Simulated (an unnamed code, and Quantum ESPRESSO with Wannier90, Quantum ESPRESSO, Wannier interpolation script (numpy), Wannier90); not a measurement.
# free-standing square Fe monolayer, spacing 2.822 A: Hall conductivities by two programs

The same cell of free-standing square Fe monolayer, spacing 2.822 A goes through two programs. Which numbers are robust?

Main program and level: unnamed code, and Quantum ESPRESSO with Wannier90; PBEsol, plane waves, spinors with spin–orbit coupling; Wannier interpolation.

## (1) Set-up

The cell holds 1 atom: 1 Fe. Cell: a = 2.822 Å, b = 2.822 Å, c = 14.000 Å, α = 90.0°, β = 90.0°, γ = 90.0°. model lattice. Vacuum lies along c.

 

## (2) SCF on spinors, the unnamed code

Without spin–orbit coupling the anomalous Hall conductivity of a collinear magnet vanishes, so the run uses two-component states. It also sets the energy scale for the windows of the Wannier step. With the coupling on, the direction of the moments lowers the symmetry and decides which components may be finite. A path through the zone is solved too, as a test for the model.

Starting order: parallel moments, majority spin along (0.00, 0.00, 1.00).

File input.yaml:

```yaml
crystal:
  lattice:
    - [2.822, 0.0, 0.0]
    - [0.0, 2.822, 0.0]
    - [0.0, 0.0, 14.0]
  atoms:
    - { symbol: Fe, position: [0.0, 0.0, 0.5], spin: 2.8, spin_axis: [0.0, 0.0, 1.0] }
kpoints:
  mp_grid: { grid: [7, 7, 1] }
  band_path:
    path: [[0.0, 0.0, 0.0], [0.0, 0.5, 0.0], [0.5, 0.5, 0.0], [0.0, 0.0, 0.0]]
    npoints: 15
scf:
  occupations: { method: fermi_dirac, width: 0.05 }
  n_extra_bands: 12
  max_iter: 120
hamiltonian:
  xc: pbesol
  pseudopotentials: { kind: nc_fr }
magnetization:
  noncollinear: true
  spin_orbit: true
basis:
  ecutwfc: 980.0
output:
  write_bands: true
  eigenvalues: true
checkpoint:
  write: ck
```

Launch:

```sh
$ dft run input.yaml --threads 2 --pin off --max-ram 6144MiB --backend cpu --events-out ev --progress --plain --runs-dir out
```

Numbers of over 12 decimals in the logs are rounded to 6 here.

Output:

```text
Warning: basis.ecutwfc = 980 eV is below the records' recommended 1224.512381 eV, and the density's cutoff is lower with it unless basis.ecutrho_ratio is high enough to keep the records' density cutoff: compare with a run at a higher cutoff
scf.n_extra_bands = 12 over 16 filled bands (N_el = 16.0): the run solves 28 bands
Engine: dft, aarch64-unknown-linux-gnu
Pseudopotentials: kind: nc_fr
[...]
k-point 0: bands = [... 12 lower, -3.8410, -3.7763, -3.4648, -2.3448, -1.3412, -1.0667, -0.7494, -0.6972, ... 8 higher]
  k-point 1: bands = [... 12 lower, -4.0354, -3.7922, -3.5662, -2.2153, -1.3060, -1.2308, -0.6483, -0.5520, ... 8 higher]
  k-point 2: bands = [... 12 lower, -3.8491, -3.7635, -3.7555, -1.8688, -1.7577, -0.9609, -0.6052, -0.3019, ... 8 higher]
  k-point 9: bands = [... 12 lower, -2.9188, -2.3230, -1.6167, -1.5384, -0.4530, -0.0844, 1.4397, 2.0825, ... 8 higher]
[key lines of the parts left out:]
SCF converged after 12 iterations
Magnetization: |M| = 3.2386 μB,  M = (+0.0000, -0.0000, +3.2386) μB
Free energy (F): -3403.688203 eV
Fermi energy:    -1.484790 eV
```

It took 39 s on 2 threads of Arm Neoverse V2, shared host; peak memory 0.81 GiB; 77 s of CPU time.

Read from the output:

| Property | Result |
| --- | --- |
| Fermi energy | -1.485 eV |
| magnetization | 3.239 μB |

The run ends ferromagnetic, in the typed pattern.

The cutoff lies under the one recommended for these potentials, to save time; total energies need not be converged at it.

## (3) Wannier functions

Hall sums need up to millions of k-points, far too many to solve directly. Wannier functions carry the Hamiltonian from a coarse mesh to any point. States in the frozen window are kept exactly on the mesh, and the wide outer window gives the s and p orbitals states to project on.

Trial orbitals: Fe 4s, Fe 4p and Fe 3d (18 spinor functions). The windows are counted from the Fermi energy of the run before: outer to 38.0 eV above it, frozen to 3.0 eV.

input.yaml, the sections that differ from step 2:

```yaml
kpoints:
  mp_grid: { grid: [7, 7, 1] }
checkpoint:
  read: ck
  post_process_only: true
output:
  wannier:
    kmesh: [5, 5, 1]
    projections:
      - { species: Fe, l: s, shell: 4 }
      - { species: Fe, l: p, shell: 4 }
      - { species: Fe, l: d, shell: 3 }
    seedname: w
    disentanglement:
      window: [-6.39, 36.52]
      frozen_window: [-6.39, 1.52]
      conv_tol: 1.0e-07
      mix: 0.5
    minimise: true
    conv_tol: 1.0e-05
    max_iter: 1500
    write_tb: true
    ahc: { kmesh: [15, 15, 1], sigma_tolerance_s_per_cm: 10.0 }
# crystal, scf, hamiltonian, magnetization, basis: as in step 2
```

Output:

```text
[...]
Fe: the file doesn't list 4p, so it is added from the neutral free atom
[...]
Crystal: 1 atoms, lattice volume = 111.492 Å³
Basis set: ecut = 980 eV, 7727 PW (Γ)
Bands: 28, of which v1, the nominal top of the filled ones, is band 16 counted from 1 (15 counted from 0)
Symmetry: 8 space group operations + 8 with time reversal
[...]
k-points: 10 of 49 (time reversal used)
[...]
Wannier search: line search 1 of at most 1500: gauge-dependent spread (as the search counts it) 9.0078110 Å², largest recent change 2.2e0 Å² and fall left 3.4e-2 Å² against conv_tol 1.0e-5 Å², 0 stops escaped
WARN: <dir> by an estimate from the overlaps, the levels of the selected subspace lie 0.033 eV from the frozen bands on average, midway between mesh points. Up to 0.02 eV counts as a good interpolation. More projections, another frozen window or a finer output.wannier.kmesh can bring them closer
[key lines of the parts left out:]
Magnetization: |M| = 3.2386 μB,  M = (+0.0000, +0.0000, +3.2386) μB
Free energy (F): -3403.688203 eV
Fermi energy:    -1.484790 eV
```

Wall time 5.2 min (2 threads); peak memory 2 GiB; 10 min of CPU time.

Numbers from this step:

| Quantity | Value |
| --- | --- |
| gauge-invariant spread | 14.86 Å² |
| total spread | 18.88 Å² |
| line searches of the spread | 54 |
| subspace iterations | 59 |
| mean miss of frozen states between mesh points | 0.03331 eV |

The run warns that some states missed the solver's threshold; the test on the path below shows whether that reached the model.

## (4) Interpolation on dense meshes

Now the model is summed over the zone. Several meshes show the convergence; the finer ones use the symmetry of the state to skip equivalent points.

A script picks the subspace from the projections, lowers the spread by a short descent, and takes spin and orbital operators from the orthonormalised projections. Pairs of states closer than 0.02 eV are damped in the spin and orbital sums (the key broadening serves the optics alone). Meshes are rounded to multiples of the Wannier mesh, and the results are averaged over the point group, which imposes its zeros and equalities. The tops of the windows are set anew from the energies on the Wannier mesh. The cell holds 14.0 Å along the normal, vacuum included. Logs give S/cm of that cell; tables and results give the sheet's conductance, and components with a current or field along the normal have no meaning. The axis is that of the majority spin, which the programs print as a positive magnetization.

File berry.in:

```
seed = w
model = projections
fermi_energy = -1.48479
temperature = 300
threads = 2
electrons = 8
moments = 0.000 -0.000 2.999
meshes = 60 60 1  125 125 1  185 185 1
reduce_mesh = true
outer_window = -6.39 35.96
frozen_window = -6.39 1.52
subspace_iterations = 15
spread_steps = 150
start = atomic
broadening = 0.1
plane = -0.5 -0.5 -0.0  1 0 0  0 1 0
plane_points = 61
node_window = 0.2
node_mesh = 14
tight_binding_limit = true
bands_file = bands.tsv
path = 0 0 0  0 0.5 0  0.5 0.5 0  0 0 0
check_window = 1.5
```

Launch:

```sh
$ python berry.py berry.in
```

Output:

```text
Wannier interpolation of Berry-phase quantities

 bands 138, functions 18, k-points 25 (5 5 1), neighbours 6
 states in the outer window: 104 to 129; frozen: 12 to 14
 subspace: Omega_I = 14.6631 A^2 after 15 iterations; least singular value of the projections 1.56e-01; spread descent 42 steps; share on the trial orbitals 0.9661
 total spread 23.4622 A^2
   n      centre (A)                     spread (A^2)
   1    0.0000    0.0000    7.0002     1.9106
   2    0.0000    0.0000    6.9998     1.9440
   3    0.0000    0.0000    6.9997     3.0252
   4    0.0000    0.0000    7.0002     3.2644
   5    0.0000    0.0000    7.0000     1.8468
   6    0.0000    0.0000    7.0000     1.9409
[...]
sums are averaged over 16 operations of the point group (8 with time reversal)
 Fermi level of the model for 8 electrons at 300 K: -1.5141 eV (-29 meV from the typed one)

 bands on the path within 1.5 eV of the Fermi level: miss against the run's own, r.m.s. 42.2 meV, largest 308 meV (533 levels)
 model ready after 3 s

 anomalous Hall conductivity at the Fermi level (S/cm)
   mesh            T = 0: yz          zx          xy    |  T: yz          zx          xy       seconds   points summed
   60   60    1          0.0         0.0      -168.2  |         0.0         0.0      -184.2       0.9      3600
  125  125    1          0.0         0.0      -170.8  |         0.0         0.0      -184.3       0.6      2275
  185  185    1          0.0         0.0      -169.4  |         0.0         0.0      -184.1       1.2      4750
 mesh 60 60 1: spin Hall z:xy x:yz y:zx     -85.9       0.3       4.9; orbital     553.6     -20.5      92.0; Nernst   0.000   0.000  -1.065
 mesh 125 125 1: spin Hall z:xy x:yz y:zx     -85.8       0.3       4.7; orbital     553.6     -20.5      91.9; Nernst   0.000   0.000  -1.078
 mesh 185 185 1: spin Hall z:xy x:yz y:zx     -85.7       0.3       4.6; orbital     553.3     -20.6      92.0; Nernst   0.000   0.000  -1.074
 without the off-diagonal position elements, mesh 125 125 1, at T:         0.0         0.0      -182.3
 largest part removed by the averaging on the shifted mesh 60 60 1 (noise of model and mesh): ahc 0, shc 0, ohc 0

 at the Fermi level, T = 300 K: states below 8.000, density of states 2.441 /eV a cell
 anomalous Nernst conductivity yz zx xy (A/(m K)):     0.000     0.000    -1.074
 plasma energies xx yy zz (eV):    3.555    3.555    0.000
 spin moment of the model (muB):    0.000    0.000    3.284
 orbital moment about the atoms (muB):   0.0000   0.0000   0.1566
 spin Hall conductivity ((hbar/e) S/cm); rows current, columns field
   x         0.0        0.0        0.0
             0.0        0.0        0.3
             0.0       -4.6        0.0
   y         0.0        0.0       -0.3
             0.0        0.0        0.0
             4.6        0.0        0.0
   z         0.0      -85.7        0.0
            85.7        0.0        0.0
             0.0        0.0        0.0
 orbital (atom-centred) Hall conductivity ((hbar/e) S/cm); rows current, columns field
   x         0.0        0.0        0.0
             0.0        0.0      -20.6
             0.0      -92.0        0.0
   y         0.0        0.0       20.6
             0.0        0.0        0.0
            92.0        0.0        0.0
   z         0.0      553.3        0.0
          -553.3        0.0        0.0
             0.0        0.0        0.0
[...]
curvature map on 61 x 61 points: largest |Omega| x y z (A^2)        0.0        0.0       16.1

 touching points of neighbouring bands within 0.2 eV: 5 found (0 s; the search isn't exhaustive)
    k (fractional)              lower band  E-EF (eV)  Chern number
  -0.4177   0.1560   0.0000        8       0.030 line or unresolved
   0.1560  -0.4177   0.0000        8       0.030 line or unresolved
  -0.2754   0.1720   0.0000        8      -0.167 line or unresolved
   0.1719  -0.2754   0.0000        8      -0.167 line or unresolved
   0.2383   0.2356   0.0000        8      -0.085 line or unresolved

 done after 7 s
```

It took 7.4 s on 2 threads; peak memory 0.26 GiB.

Counting electrons on the dense mesh moves the Fermi energy by -29 meV from the typed one; the mesh and smearing of the self-consistent run and the miss of the model all enter. All sums of the script use the moved value.

The model follows the run's bands within 1.5 eV of the Fermi energy to 42 meV r.m.s. and 308 meV at worst, inside the 50 and 400 meV that were set as limits.

On the meshes from coarse to fine the Hall conductance at 300 K reads -0.666, -0.666 and -0.665 e²/h. The last step changes it by under 1 %, so at the Fermi energy the sum has settled for this model.

On the meshes from coarse to fine the spin Hall component z:xy at 300 K reads -0.310, -0.310 and -0.310 (hbar/e) e²/h. The last step changes it by under 1 %, so at the Fermi energy the sum has settled for this model.

T = 300 K, mesh [185, 185, 1]. Anomalous Hall conductivity, xy against shift of the Fermi energy, zero at the neutral filling:

```tsv
shift of the Fermi energy (eV)	anomalous Hall conductivity, xy (e²/h)
-1.50	-0.087
-1.40	-0.081
-1.30	-0.078
-1.20	-0.079
-1.10	-0.082
-1.00	-0.089
-0.90	-0.099
-0.80	-0.117
-0.65	-0.162
-0.55	-0.184
-0.45	-0.198
-0.35	-0.711
-0.25	-1.58
-0.15	-0.896
-0.05	-0.949
0.00	-0.665
0.05	-0.426
0.15	-0.193
0.25	-0.095
0.35	-0.056
0.45	-0.022
0.55	0.009
0.65	0.031
0.80	0.097
0.90	0.501
1.00	0.139
1.10	0.15
1.20	0.126
1.30	0.027
1.40	0.01
1.50	0.089
```

T = 300 K, mesh [185, 185, 1]. Spin Hall conductivity, z:xy against shift of the Fermi energy, zero at the neutral filling:

shift of the Fermi energy (eV), spin Hall conductivity, z:xy ((hbar/e) e²/h) and a bar from the least value:
```
    -1.50      0.030 #########################
    -1.35      0.020 #########################
    -1.20      0.010 ########################
    -1.05     -0.001 ########################
    -0.95     -0.009 ########################
    -0.80     -0.026 #######################
    -0.65     -0.056 ######################
    -0.50     -0.157 ##################
    -0.35     -0.389 ##########
    -0.20     -0.648 
    -0.05     -0.450 #######
     0.00     -0.310 ############
     0.05     -0.196 #################
     0.20     -0.095 ####################
     0.35     -0.038 ######################
     0.50     -0.005 ########################
     0.65      0.013 ########################
     0.80      0.048 ##########################
     0.95      0.167 ##############################
     1.05      0.087 ###########################
     1.20      0.071 ##########################
     1.35      0.097 ###########################
     1.50      0.049 ##########################
```

## (5) The state with spin–orbit coupling, Quantum ESPRESSO

The second program starts from the same cell and the same pattern of moments (typed as fractions of the valence charge, somewhat larger).

Starting order: parallel moments, majority spin along (0.00, 0.00, 1.00).

File scf.in:

```
&control
  calculation = 'scf', prefix = 'w', outdir = './tmp', pseudo_dir = './pseudo'
/
&system
  ibrav = 0, nat = 1, ntyp = 1
  ecutwfc = 77
  occupations = 'smearing', smearing = 'fd', degauss = 0.003675
  nbnd = 29
  noncolin = .true., lspinorb = .true.
  starting_magnetization(1) = 0.262, angle1(1) = 0.0000, angle2(1) = 0.0000
/
&electrons
  conv_thr = 1e-09, mixing_beta = 0.4, mixing_mode = 'plain', electron_maxstep = 100
/
CELL_PARAMETERS angstrom
 2.82200000 0.00000000 0.00000000
 0.00000000 2.82200000 0.00000000
 0.00000000 0.00000000 14.00000000
ATOMIC_SPECIES
 Fe 1.0 Fe.upf
ATOMIC_POSITIONS crystal
 Fe 0.00000000 0.00000000 0.50000000
K_POINTS automatic
 7 7 1 0 0 0
```

Launch:

```sh
$ OMP_NUM_THREADS=1 mpirun -n 2 pw.x -nk 2 -in scf.in > scf.out
```

Output:

```text
[excerpt: banner, timings and solver notes left out]
Program PWSCF v.7.5 starts
     bravais-lattice index     =            0
     lattice parameter (alat)  =       5.3328  a.u.
     unit-cell volume          =     752.3824 (a.u.)^3
     number of atoms/cell      =            1
     number of atomic types    =            1
     number of electrons       =        16.00
     number of Kohn-Sham states=           29
[...]
Called by *egterg:
     Called by h_psi:
     General routines
     Parallel routines
=------------------------------------------------------------------------------=
   JOB DONE.
=------------------------------------------------------------------------------=
=------------------------------------------------------------------------------=
   JOB DONE.
=------------------------------------------------------------------------------=
[key lines of the parts left out:]
total magnetization       =     0.00     0.00     3.24 Bohr mag/cell
!    total energy              =    -250.17628634 Ry
the Fermi energy is    -1.4834 ev
convergence has been achieved in  13 iterations
```

This step gave:

```yaml
fermi_energy: -1.483 eV
magnetization: 0, 0, 3.24 μB
absolute_magnetization: 3.32 μB
```

The run ends ferromagnetic, in the typed pattern.

## (6) States on the Wannier mesh

This interface needs every point of a uniform mesh, without symmetry, and many empty states for the outer window.

File nscf.in:

```
&control
  calculation = 'nscf', prefix = 'w', outdir = './tmp', pseudo_dir = './pseudo', verbosity = 'low'
/
&system
  ibrav = 0, nat = 1, ntyp = 1
  ecutwfc = 77
  occupations = 'smearing', smearing = 'fd', degauss = 0.003675
  nbnd = 89
  noncolin = .true., lspinorb = .true.
  starting_magnetization(1) = 0.262, angle1(1) = 0.0000, angle2(1) = 0.0000
  nosym = .true., noinv = .true.
/
&electrons
  conv_thr = 1e-09, mixing_beta = 0.4, mixing_mode = 'plain', electron_maxstep = 100, diago_full_acc = .true.
/
CELL_PARAMETERS angstrom
 2.82200000 0.00000000 0.00000000
 0.00000000 2.82200000 0.00000000
 0.00000000 0.00000000 14.00000000
ATOMIC_SPECIES
 Fe 1.0 Fe.upf
ATOMIC_POSITIONS crystal
 Fe 0.00000000 0.00000000 0.50000000
K_POINTS crystal
25
 0.0000000000 0.0000000000 0.0000000000 0.04000000
 0.0000000000 0.2000000000 0.0000000000 0.04000000
 0.0000000000 0.4000000000 0.0000000000 0.04000000
 ... (the rest of the uniform mesh)
```

Launch:

```sh
$ OMP_NUM_THREADS=1 mpirun -n 2 pw.x -nk 2 -in nscf.in > nscf.out
```

Output:

```text
[excerpt: banner, timings and solver notes left out]
[banner, memory and clock lines left out]
     bravais-lattice index     =            0
     lattice parameter (alat)  =       5.3328  a.u.
     unit-cell volume          =     752.3824 (a.u.)^3
     number of atoms/cell      =            1
     number of atomic types    =            1
     number of electrons       =        16.00
     number of Kohn-Sham states=           89
     kinetic-energy cutoff     =      77.0000  Ry
     charge density cutoff     =     308.0000  Ry
[...]
19.0704  19.5552  19.5922  19.6464  19.6814  19.6834  19.7489  19.8063
    20.0474  20.2710  20.2949  20.3646  20.6247  20.8849  22.2634  22.7743
    23.1797  23.4732  24.2926  24.6351  24.7134  24.7757  24.7994  24.8171
    25.0091  25.1506  25.6598  25.7377  26.3348  26.4680  26.7342  26.8479
    26.9566
     the Fermi energy is    -1.5206 ev
     (compare with:    -1.4834 eV, computed in scf)
     XML data file, pseudopotentials, collected wavefunctions
```

## (7) Overlaps, projections and spin matrices

Overlaps between neighbouring points give spreads and the position operator; the spin matrices serve the spin current.

File pw2wan.in:

```
&inputpp
  outdir = './tmp', prefix = 'w', seedname = 'w'
  write_mmn = .true., write_amn = .true., write_spn = .true., spn_formatted = .true.
/
```

Launch:

```sh
$ OMP_NUM_THREADS=1 mpirun -n 2 pw2wannier90.x -in pw2wan.in > pw2wannier90.out
```

Output:

```text
[excerpt: banner, timings and solver notes left out]
[banner, memory and clock lines left out]
     Reading nscf_save data
     ./tmp/w.save/
     IMPORTANT: XC functional enforced from input :
     Exchange-correlation= PBESOL
                           (   1   4  10   8   0   0   0)
     Any further DFT definition will be discarded
     Please, verify this is what you really want
     Reading collected, re-writing distributed wavefunctions
      Spin CASE ( non-collinear )
  Wannier mode is: standalone
  -----------------
  *** Reading nnkp
  -----------------
[...]
0.000000    0.000000    2.480510  1  1  1    1.000000
[... cut ...]
  *** Compute  A projections
  Number of local k points =       25
  AMN calculated
  ---------------
  *** Compute  M
  ---------------
  Number of local k points =       25
  MMN calculated
  ------------------
  *** Compute  Spin
  ------------------
  Number of local k points =       25
  SPIN calculated
  *** Orbital terms are not computed
  *** SHC terms are not computed
  ----------------
  *** Write bands
  ----------------
  *** Plot info is not printed
  *** Parity info is not printed
  ------------
  *** Stop pp
  ------------
     Internal routines:
     Internal routines:
```

[end of part 1 of 2]

[Logs and program files are shortened in this print: banners, set-up blocks, solver, clock and traceback lines can be left out without a mark of their own.]

[Logs are printed without paths, hosts, clocks, repeated set-up lines and the standing remarks that a program may print on its own settings, such as how far it seeks lower states.]

[Hosts, paths, dates, database ids (printed as entryN), source tags and the programs' standing remarks are cut or masked in the printed files.]

[Where a cell is said to come from a database of computed structures, the database is the Materials Project.]

[Lattice constants of own cells that a recipe calls measured were typed without a cited source.]
